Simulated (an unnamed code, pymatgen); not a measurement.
## Diffraction from SrTi2Ni2 with Ti on site 3 exchanged with Ni on site 2

Space group I4/mmm (no. 139), a = 4.4117 Å, c = 9.8943 Å.

| site | atom | x | y | z |
| --- | --- | --- | --- | --- |
| 2a | Sr | 0 | 0 | 0 |
| 4d | Ni | 1/2 | 0 | 1/4 |
| 4e | Ti | 1/2 | 1/2 | 0.1547 |

The structure is made up (other elements in a known structure type) and was relaxed with DFT (PBEsol) in that symmetry; it need not be stable.

The pattern is calculated, not measured: kinematic powder X-ray diffraction, neutral independent atoms without anomalous dispersion, Lorentz-polarisation factor of an unpolarised beam without monochromator (pymatgen; isotropic B of 0.59 Å² (Sr), 0.86 Å² (Ni) and 0.72 Å² (Ti)).

Radiation: Cu Kα1 X-rays, λ = 1.54056 Å; lines of intensity 0.1 or more. Sites are counted in the order of the table. The series: Ti on site 3 exchanged with Ni on site 2. At x = 0.4 the mixed sites hold 0.6 Ni, 0.4 Ti (multiplicity 4); 0.6 Ti, 0.4 Ni (multiplicity 4), and the other members scale with x.

The cell is held, so positions stay and only intensities move (strongest line of each pattern = 100).

```
2θ (°)  hkl  x = 0   0.05    0.1   0.15    0.4
 17.91  002   24.0   23.6   22.5   21.6   17.1
 22.04  101   10.1    9.6    8.8    8.2    5.3
 28.59  110    6.9    7.9    8.7    9.5   14.0
 33.91  103   97.2  100.0  100.0  100.0  100.0
 33.95  112  100.0   98.3   94.0   89.8   71.3
 36.29  004   13.6   13.2   12.4   11.6    8.4
 40.88  200   83.0   83.8   82.3   80.8   73.8
 44.96  202    6.8    6.7    6.4    6.0    4.7
 46.83  114   12.7   12.7   12.4   12.0   10.5
 46.92  211    3.1    3.0    2.8    2.5    1.7
 50.51  105    5.1    5.1    4.9    4.8    4.2
 54.12  213   44.3   45.6   45.6   45.7   45.9
 55.69  006    0.3    0.4    0.4    0.5    0.7
 55.79  204   14.2   13.7   12.9   12.1    8.8
 59.19  220   24.1   24.4   23.9   23.5   21.4
 62.37  222    1.9    1.9    1.8    1.7    1.3
 63.79  116   35.0   35.3   34.6   33.9   30.8
 63.95  301    0.7    0.6    0.6    0.6    0.4
 66.91  215    4.2    4.2    4.1    4.0    3.5
 67.03  310    1.1    1.2    1.3    1.5    2.1
 69.99  303    9.2    9.5    9.5    9.5    9.5
 70.01  312   19.5   19.2   18.3   17.5   13.9
 71.35  206    0.6    0.7    0.8    0.9    1.4
 71.44  224    6.2    6.0    5.6    5.3    3.9
 77.04  008    2.6    2.6    2.5    2.4    2.1
 78.68  314    3.4    3.4    3.3    3.2    2.8
 78.74  321    0.8    0.7    0.7    0.7    0.5
 81.48  305    1.2    1.2    1.1    1.1    1.0
 84.19  217    0.1   <0.1   <0.1   <0.1   <0.1
 84.36  323   10.3   10.6   10.6   10.6   10.6
```

Among lines that reach an intensity of 2 and stay in both lists, at x = 0.4 110 rises most in proportion (6.9 to 14.0) and 101 falls most (10.1 to 5.3). Each list is scaled to its own strongest line, so a change of that line moves all others; ratios of lines are what counts.

The contrast between Ti and Ni is 6 electrons for X-rays and 13.74 fm for neutrons (-3.438 and 10.3 fm).

The same ends with neutrons of λ = 1.225 Å (no thermal factor), 2θ from 5° to 65°, the lines of either list (24 at most); a dash means under 0.1:

```
2θ (°)  hkl  x = 0    0.4
 14.22  002   11.6    6.3
 17.49  101   30.0   22.2
 22.65  110   31.9    0.7
 26.82  103      -   53.3
 26.84  112  100.0  100.0
 28.67  004   25.9   17.9
 32.24  200   16.8   66.5
 35.40  202    8.0    4.3
 36.84  114    4.4    7.6
 36.91  211   14.4   10.7
 39.66  105    3.5    8.7
 42.42  213      -   45.7
 43.61  006    4.4      -
 43.68  204   47.9   33.0
 46.24  220    8.8   34.7
 48.63  222    4.6    2.5
 49.69  116   16.6   59.1
 49.81  301    4.3    3.1
 52.00  215    4.3   10.9
 52.09  310   13.9    0.3
 54.13  107    5.3    1.5
 54.26  303      -   15.1
 54.28  312   56.6   56.6
 55.26  206   11.8    0.1
```

Wall times in the study that this comes from, which may hold more runs than are used here (SrTi2Ni2), all on 4 threads of Arm Neoverse N1, shared host:

| program | run | level | atoms | k-mesh | cutoff | runs | wall time |
| --- | --- | --- | --- | --- | --- | --- | --- |
| pymatgen | X-ray powder pattern | – | – | – | – | 5 | 1.9 to 2 s each |
| pymatgen | neutron powder pattern | – | – | – | – | 2 | 2 s each |
| unnamed code | cell relaxation | PBEsol, spin-polarised | 5 | 9×9×9 | 420 eV | 1 | 3.3 min |

[Logs are printed without paths, hosts, clocks, repeated set-up lines and the standing remarks that a program may print on its own settings, such as how far it seeks lower states.]

[A formula made up here can match a known compound.]
